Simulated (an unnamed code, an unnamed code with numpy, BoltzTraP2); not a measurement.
# Si2SnGe (invented, CuAu-ordered zincblende type): band edges, effective masses and transport, part 3 of 3

How do electrons and holes move in Si2SnGe (invented, CuAu-ordered zincblende type)? Find the band edges, their curvature and the transport coefficients against doping.

unnamed code; DFT LDA, scalar-relativistic, plane waves, PAW.

So far, gap on the ground-state mesh (eV): step 2 (a first look on a coarse mesh) 0.189; step 3 (relaxing cell and atoms, k-mesh 6×6×4) 0.125; step 4 (relaxing cell and atoms, k-mesh 10×10×6, smearing width 0.01 eV) 0.124; step 7 (k-mesh 10×10×6, smearing width 0.01 eV, other band count) 0.124.

## Step 8: Boltzmann transport at constant relaxation time

The bands are interpolated by star functions and summed on a fine mesh. With rigid bands and one relaxation time τ, the Seebeck coefficient is free of τ and the conductivities scale with it.

This step: DFT LDA, scalar-relativistic, plane waves, PAW (unnamed code with numpy post-processing).

Numbers from this step:

| Item | Value |
| --- | --- |
| hole density-of-states mass at 300 K | 0.631 m_e, all valleys |
| electron density-of-states mass at 300 K | 0.242 m_e, all valleys; rough where light |
| gap used | 0.1241 eV |

Rigid bands, constant relaxation time; rows that the mesh does not resolve are left out; y agrees with x. Transport, by row, the first 40 of 41 rows:

```tsv
T (K)	doping (cm^-3, + holes)	mu - E_VBM (eV)	S x (uV/K)	S z (uV/K)	sigma/tau x (1/(Ω m s))	sigma/tau z (1/(Ω m s))	kappa_e/tau x (W/(m K s))	kappa_e/tau z (W/(m K s))	S² sigma/tau x (W/(m K² s))	S² sigma/tau z (W/(m K² s))	R_H, B along z (cm³/C)	Lorenz number (1e-8 V²/K²)	conductivity mass (m_e)	minority/majority carriers	mean S with tau ~ 1/DOS (uV/K)
300	-1.00e21	0.5546	-49.2	-45.9	9.39e19	6.46e19	6.97e14	4.86e14	2.27e11	1.36e11	-0.00323	2.48	0.335	6.10e-12	-10.5
300	-3.00e20	0.424	-68.8	-68.7	3.45e19	2.44e19	2.59e14	1.82e14	1.63e11	1.15e11	-0.0135	2.5	0.272	3.20e-9	5.3
300	-1.00e20	0.3335	-75.6	-63.2	1.44e19	1.06e19	1.16e14	8.84e13	8.20e10	4.23e10	-0.0467	2.72	0.215	3.10e-7	10.8
300	1.00e18	0.059	159.6	190.4	1.55e17	1.83e17	8.32e12	7.97e12	3.94e9	6.64e9	-0.566	16.7	-	0.19	-85.1
300	3.00e18	0.0338	289.2	274.3	2.90e17	3.63e17	5.60e12	5.33e12	2.43e10	2.73e10	0.814	5.84	0.277	0.029	136
300	1.00e19	-0.0022	240	213.1	9.08e17	1.10e18	6.77e12	7.12e12	5.23e10	5.00e10	0.326	2.36	0.29	0.0022	169.1
300	1.00e20	-0.1177	99.8	86.5	9.29e18	8.50e18	6.85e13	6.41e13	9.24e10	6.35e10	0.0212	2.48	0.312	2.60e-6	38.2
300	3.00e20	-0.2161	67.3	66.4	2.79e19	2.32e19	1.97e14	1.70e14	1.26e11	1.02e11	0.0101	2.38	0.321	1.90e-8	33.6
300	1.00e21	-0.4046	28.4	31.1	8.81e19	7.90e19	6.26e14	5.51e14	7.09e10	7.66e10	0.00369	2.36	0.331	3.90e-12	14.9
600	-1.00e21	0.5389	-93.6	-91.6	9.35e19	6.45e19	1.37e15	9.59e14	8.19e11	5.41e11	-0.0033	2.46	0.336	1.10e-6	-22.7
600	-3.00e20	0.3973	-127.7	-124.1	3.31e19	2.34e19	5.28e14	3.78e14	5.41e11	3.61e11	-0.0134	2.66	0.283	5.70e-5	2.9
600	-1.00e20	0.2951	-155.9	-143.3	1.31e19	9.78e18	2.33e14	1.78e14	3.19e11	2.01e11	-0.0465	2.98	0.235	0.0012	-21.8
600	-3.00e19	0.2001	-193.3	-173.3	4.69e18	3.81e18	1.05e14	8.49e13	1.75e11	1.14e11	-0.158	3.73	0.197	0.025	-80.5
600	-1.00e19	0.1391	-186.1	-158.9	2.21e18	1.90e18	1.02e14	8.68e13	7.64e10	4.79e10	-0.32	7.67	-	0.2	-120.3
600	-3.00e18	0.1079	-116.3	-85.1	1.62e18	1.44e18	1.21e14	1.03e14	2.18e10	1.04e10	-0.346	12.3	-	0.6	-123.9
600	-1.00e18	0.0983	-79.7	-48.9	1.52e18	1.37e18	1.26e14	1.07e14	9.64e9	3.28e9	-0.32	13.6	-	0.84	-118.8
600	-1.00e17	0.094	-61.1	-31	1.48e18	1.35e18	1.28e14	1.08e14	5.55e9	1.29e9	-0.302	14	-	0.98	-115.2
600	1.00e17	0.093	-56.9	-26.9	1.48e18	1.35e18	1.29e14	1.08e14	4.79e9	9.73e8	-0.298	14.1	-	0.98	-114.3
600	1.00e18	0.0887	-37.2	-8.2	1.46e18	1.34e18	1.30e14	1.09e14	2.02e9	90800000	-0.276	14.5	-	0.84	-109.7
600	3.00e18	0.0793	7.9	33.4	1.44e18	1.33e18	1.32e14	1.09e14	89900000	1.49e9	-0.218	14.8	-	0.6	-96.3
600	1.00e19	0.0502	138.5	146	1.61e18	1.55e18	1.21e14	9.94e13	3.09e10	3.30e10	-0.0306	12	-	0.21	-29.9
600	3.00e19	-0.0038	224	209.7	3.03e18	2.91e18	9.05e13	7.89e13	1.52e11	1.28e11	0.0626	4.83	-	0.032	86.1
600	1.00e20	-0.0898	178	166.9	9.31e18	8.35e18	1.38e14	1.31e14	2.95e11	2.33e11	0.0261	2.52	0.314	0.0019	90
600	3.00e20	-0.2005	117.6	118	2.77e19	2.36e19	3.61e14	3.26e14	3.83e11	3.28e11	0.0105	2.21	0.321	7.40e-5	63.7
600	1.00e21	-0.3976	57.1	60.7	8.63e19	7.70e19	1.17e15	1.03e15	2.81e11	2.84e11	0.00366	2.25	0.339	4.90e-7	30.2
900	-1.00e21	0.5151	-131.3	-129.3	9.26e19	6.39e19	1.96e15	1.36e15	1.60e12	1.07e12	-0.00334	2.36	0.34	1.00e-4	-32.4
900	-3.00e20	0.3569	-180.7	-174.5	3.17e19	2.24e19	7.96e14	5.81e14	1.03e12	6.82e11	-0.0131	2.81	0.296	0.0026	-23.7
900	-1.00e20	0.2424	-213.7	-197.7	1.25e19	9.22e18	4.72e14	3.72e14	5.69e11	3.60e11	-0.0409	4.29	-	0.033	-58.1
900	-3.00e19	0.1532	-176.5	-146	6.03e18	4.74e18	5.12e14	4.17e14	1.88e11	1.01e11	-0.0772	9.53	-	0.26	-83.7
900	-1.00e19	0.1158	-103	-68.1	4.90e18	4.00e18	5.74e14	4.60e14	5.20e10	1.86e10	-0.0717	13	-	0.62	-77.3
900	-3.00e18	0.1018	-64.6	-30.1	4.68e18	3.88e18	5.90e14	4.69e14	1.96e10	3.52e9	-0.0619	13.8	-	0.87	-69.8
900	-1.00e18	0.0977	-52.8	-18.7	4.64e18	3.86e18	5.92e14	4.70e14	1.29e10	1.35e9	-0.0583	14	-	0.95	-67
900	-1.00e17	0.0959	-47.4	-13.5	4.62e18	3.86e18	5.94e14	4.70e14	1.04e10	7.01e8	-0.0566	14.1	-	1	-65.7
900	1.00e17	0.0955	-46.2	-12.3	4.62e18	3.86e18	5.94e14	4.70e14	9.85e9	5.85e8	-0.0562	14.1	-	1	-65.4
900	1.00e18	0.0937	-40.7	-7.1	4.61e18	3.85e18	5.95e14	4.71e14	7.63e9	1.94e8	-0.0545	14.1	-	0.95	-64
900	3.00e18	0.0897	-28.4	4.5	4.59e18	3.85e18	5.96e14	4.71e14	3.71e9	78900000	-0.0504	14.2	-	0.87	-60.7
900	1.00e19	0.0757	14.7	44.4	4.58e18	3.90e18	5.94e14	4.66e14	9.84e8	7.70e9	-0.035	14.1	-	0.62	-47.4
900	3.00e19	0.0388	116.4	133.5	5.10e18	4.47e18	5.43e14	4.22e14	6.91e10	7.96e10	0.00327	11.4	-	0.26	-1.6
900	1.00e20	-0.05	198.7	197.7	9.92e18	8.75e18	3.90e14	3.26e14	3.92e11	3.42e11	0.0231	4.3	-	0.034	84
900	3.00e20	-0.1751	154.4	156	2.73e19	2.36e19	5.51e14	4.93e14	6.50e11	5.74e11	0.0107	2.27	0.325	0.0023	85.8
```

Mean of the diagonal. Table of Seebeck coefficient by p-type doping:

```tsv
p-type doping (cm^-3)	300 K (μV/K)	600 K (μV/K)	900 K (μV/K)
1.0e17	-	-46.9	-34.9
1.0e18	170	-27.5	-29.5
3.0e18	284	16.4	-17.4
1.0e19	231	141	24.6
3.0e19	-	219	122
1.0e20	95.3	174	198
3.0e20	67	118	155
1.0e21	29.3	58.3	86.3
```

The density of states by energy, zero at the valence-band maximum; read off at these points:

```tsv
energy (eV)	density of states (states/eV/cell)
-1.50	1.89
-1.40	1.63
-1.30	1.46
-1.20	1.90
-1.10	1.83
-1.00	1.79
-0.90	1.03
-0.80	0.901
-0.70	0.708
-0.60	0.626
-0.50	0.562
-0.40	0.364
-0.30	0.309
-0.20	0.241
-0.10	0.11
0.00	0.016
0.10	0
0.20	0.024
0.30	0.0500
0.40	0.276
0.50	0.563
0.60	0.873
0.70	1.22
0.80	1.32
0.90	1.34
1.00	1.60
1.10	1.91
1.20	2.15
1.28	2.26
1.30	2.01
1.40	2.27
1.50	2.66
1.60	2.66
```

The hot, lightly doped rows show conduction by both carriers. Its onset is set by the gap, which a semilocal level does not get right.

Settings: bands on 14×14×10 points, 1383 star functions (5 a point), sums on 81×81×55; no shift of the gap.

The thermal density-of-states mass of electrons, 0.24 mₑ, agrees with 0.22 mₑ from the curvature and the valley count.

## Step 9: The same bands in BoltzTraP2

A public code on the same bands checks the own sums.

This step: DFT LDA, scalar-relativistic, plane waves, PAW; rigid bands, constant relaxation time (BoltzTraP2 26.3.1).

Started as:

```
$ btp2 -vv -n 2 interpolate -m 5 -e -0.1 -E 0.1 boltztrap.boltztrap
$ btp2 -vv -n 2 integrate interpolation.bt2 300:1000:300
```

Numbers of over 12 decimals in the logs are rounded to 6 here.

Output:

```text
[... loader messages cut ...]
INFO    │ successfully loaded a VASP calculation
INFO    │ Fermi energy: 0.281145
INFO    │ Number of independent second-order linear response tensors: 2
INFO    │ Nvalence (before BANDANA) = 36.0
INFO    │ BANDANA output
INFO    │ 14 0.118116 0.210458 True
INFO    │ 15 0.126138 0.273791 True
INFO    │ 16 0.137705 0.278866 True
INFO    │ 17 0.139568 0.278866 True
INFO    │ 18 0.283425 0.416080 True
INFO    │ 19 0.298764 0.426773 True
INFO    │ 20 0.300435 0.436577 True
INFO    │ 21 0.304168 0.441002 True
INFO    │ 22 0.362867 0.595980 True
INFO    │ 23 0.366173 0.602427 True
INFO    │ Nvalence (after BANDANA chops off low and high lying bands) = 8.0
INFO    │ there are 216 irreducible k points in the input
INFO    │ 1080 irreducible k points have been requested
INFO    │ 16 unique rotations
INFO    │ 17280 total k points in the sphere
INFO    │ 1311 irreducible k points have been generated
INFO    │ the interpolation took 0.242 s
INFO    │ about to save the results to <dir>
INFO    │ saving the results took 0.102 s
INFO    │ successfully loaded a BT2 calculation
INFO    │ Fermi energy: 0.281145
INFO    │ sucessfully loaded interpolation.bt2
INFO    │ rebuilding the bands took 0.61 s
INFO    │ computing the DOS took 0.269 s
INFO    │ smoothing the DOS took 0.000951 s
INFO    │ Temperatures: [300. 600. 900.]
INFO    │ Fermi level from DFT: 0.281145
INFO    │ Refined Fermi level: 0.281413
INFO    │ Intrinsic chemical potential for each T: [0.28174828 0.28228903 0.28238324]
INFO    │ Chemical potentials: [0.14399398 0.14446865 0.14494333 0.145418   0.14589268 0.14636736
INFO    │  ...
INFO    │ computing the FD moments took 0.523 s
INFO    │ trace output file: interpolation.trace
INFO    │ conductivity/seebeck output file: interpolation.condtens
INFO    │ Hall coefficient output file: interpolation.halltens
INFO    │ JSON output file: interpolation.btj
```

Wall time 6.5 s (2 threads of Intel Xeon Platinum 8175M at 2.50GHz (Skylake/Cascade Lake), shared host); peak memory 0.57 GiB; 7.3 s of CPU time.

Resolved: 1.6 or more steps of the interpolation mesh to the thermal or Fermi wavevector, and some 400 points in the thermal shell; interpolated between the rows of .condtens and .halltens to the stated doping; y agrees with x. Transport, by row:

```tsv
T (K)	doping (cm^-3, + holes)	mu - E_VBM (eV)	S x (uV/K)	S z (uV/K)	sigma/tau x (1/(Ω m s))	sigma/tau z (1/(Ω m s))	kappa_e/tau x (W/(m K s))	kappa_e/tau z (W/(m K s))	R_H xyz, B along z (cm³/C)	resolved by the mesh
300	-1.00e21	0.5546	-48	-59.3	8.73e19	6.46e19	7.30e14	4.62e14	-0.00363	no
300	-3.00e20	0.4248	-70.6	-71.3	3.67e19	2.74e19	2.56e14	1.55e14	-0.0131	no
300	-1.00e20	0.3339	-87.4	-52.7	1.28e19	9.46e18	1.19e14	9.84e13	-0.0527	no
300	-3.00e19	0.2392	-81.6	-85.2	5.36e18	4.93e18	3.73e13	2.62e13	-0.164	no
300	-1.00e19	0.1804	-171	-176.5	2.04e18	1.57e18	8.91e12	1.06e13	-0.471	no
300	-1.00e18	0.101	-275.6	-166	1.79e17	2.75e17	5.59e12	6.68e12	-5.53	no
300	1.00e18	0.0565	211.6	178.3	1.30e17	2.04e17	7.13e12	8.04e12	-1.03	no
300	1.00e19	-0.0041	267.7	212.2	8.59e17	1.17e18	5.30e12	6.98e12	0.28	no
300	3.00e19	-0.047	166.7	132.3	2.91e18	3.12e18	1.68e13	2.11e13	0.0849	no
300	1.00e20	-0.1176	100.4	80.5	9.18e18	8.91e18	7.16e13	5.95e13	0.0205	no
300	3.00e20	-0.2162	59.9	77.5	2.81e19	2.49e19	2.01e14	1.43e14	0.0113	no
300	1.00e21	-0.4038	28.6	23.5	8.70e19	8.19e19	6.38e14	5.49e14	0.00342	no
600	-1.00e21	0.539	-93.9	-93.6	9.22e19	6.44e19	1.41e15	9.51e14	-0.00335	no
600	-3.00e20	0.3978	-128.7	-125.4	3.37e19	2.36e19	5.11e14	3.68e14	-0.0133	no
600	-1.00e20	0.2956	-160.5	-142.5	1.28e19	9.68e18	2.34e14	1.82e14	-0.0477	no
600	-3.00e19	0.2008	-191.2	-173.4	4.67e18	3.85e18	1.06e14	8.38e13	-0.159	no
600	-1.00e19	0.1396	-188.6	-160.3	2.18e18	1.88e18	9.98e13	8.67e13	-0.326	no
600	-1.00e18	0.098	-77.9	-44.8	1.47e18	1.37e18	1.25e14	1.06e14	-0.328	no
600	1.00e18	0.0879	-31.9	-2.1	1.41e18	1.33e18	1.30e14	1.09e14	-0.281	no
600	1.00e19	0.0495	147.5	149.2	1.58e18	1.56e18	1.19e14	9.86e13	-0.0305	no
600	3.00e19	-0.0044	227.9	209.4	3.04e18	2.94e18	8.79e13	7.90e13	0.0605	no
600	1.00e20	-0.0899	177.8	166.7	9.38e18	8.38e18	1.38e14	1.31e14	0.0255	no
600	3.00e20	-0.2004	117	117.9	2.77e19	2.37e19	3.65e14	3.23e14	0.0106	no
600	1.00e21	-0.3972	56.6	59.2	8.64e19	7.76e19	1.17e15	1.02e15	0.0036	no
900	-1.00e21	0.5153	-131.5	-129.5	9.24e19	6.39e19	1.97e15	1.36e15	-0.00334	no
900	-3.00e20	0.3572	-181.6	-175.1	3.17e19	2.24e19	7.86e14	5.78e14	-0.0131	no
900	-1.00e20	0.2428	-215.6	-197.8	1.24e19	9.21e18	4.70e14	3.73e14	-0.0412	no
900	-3.00e19	0.1535	-177.3	-146.2	5.97e18	4.74e18	5.12e14	4.17e14	-0.078	no
900	-1.00e19	0.1163	-103.2	-68.4	4.86e18	4.00e18	5.73e14	4.60e14	-0.0723	no
900	-1.00e18	0.0978	-51.2	-17.7	4.60e18	3.86e18	5.92e14	4.69e14	-0.0584	no
900	1.00e18	0.0937	-39	-6.1	4.58e18	3.85e18	5.94e14	4.70e14	-0.0544	no
900	1.00e19	0.0757	17	45.7	4.54e18	3.89e18	5.93e14	4.65e14	-0.0348	no
900	3.00e19	0.0385	119.2	134.6	5.09e18	4.48e18	5.39e14	4.21e14	0.00357	no
900	1.00e20	-0.0501	199.1	197.7	9.95e18	8.78e18	3.88e14	3.26e14	0.0229	yes
900	3.00e20	-0.175	154.3	155.9	2.73e19	2.36e19	5.52e14	4.93e14	0.0107	no
900	1.00e21	-0.3845	85	87.8	8.43e19	7.52e19	1.66e15	1.45e15	0.00357	no
```

Where its mesh resolves the carriers it lies within 1 µV/K of the own sums, in the mean over directions.

## Step 10: Outcome

| Quantity | Value |
| --- | --- |
| gap | 0.124 eV, indirect |
| valence-band maximum | Γ |
| conduction-band minimum | R |
| electron masses (mₑ) | 0.0927, 0.128, 0.218 |
| electron valleys | 2 |
| hole masses along [100], from the top branch down (mₑ) | 1.92, 0.0309 |
| hole masses along [001], from the top branch down (mₑ) | 0.225, 0.225 |
| Seebeck coefficient at 300 K, p-type 1e19 cm⁻³ (x, y, z) | 240, 240, 213 µV/K |

**Reading.** Si2SnGe (invented, CuAu-ordered zincblende type) has an indirect gap of 0.12 eV at this level, from Γ to R. The conduction valley is anisotropic: its heaviest mass is 2.4 times its lightest. A second conduction valley lies only 0.037 eV higher, within a few kT at 300 K, so it holds a share of the electrons that grows with its mass, and the mass of the lowest valley alone does not describe them. The valence top is 2-fold degenerate, so holes have several branches whose masses depend on direction. At 1e20 cm⁻³ and 300 K the power factor over τ is larger for holes, by a factor of 1.2; equal relaxation times are assumed, which favours heavy bands. At low doping and high temperature, carriers excited across this gap cut the Seebeck coefficient and raise the Lorenz number. BoltzTraP2 and the finer own interpolation differ by 0 µV/K in the median over 1 shared points, 0 at most. The order of the valleys is fragile: by their volume potentials in LDA the Γ valley drops below the R valley at a volume change of about -2.3 %, while the starting entry lies at -5.3 %, beyond that point. Semilocal functionals usually give gaps that are too small, and light masses that are too light along with them. Spin–orbit coupling is left out, which can shift and split bands of the heavier elements. The structure was built on a prototype and is not known to exist; its stability against other structures was not tested.

[Launcher and loader lines and one remark on files are left out of these logs.]

[Logs are printed without paths, hosts, clocks, repeated set-up lines and the standing remarks that a program may print on its own settings, such as how far it seeks lower states.]

[Hosts, paths, dates, database ids (printed as entryN), source tags and the programs' standing remarks are cut or masked in the printed files.]
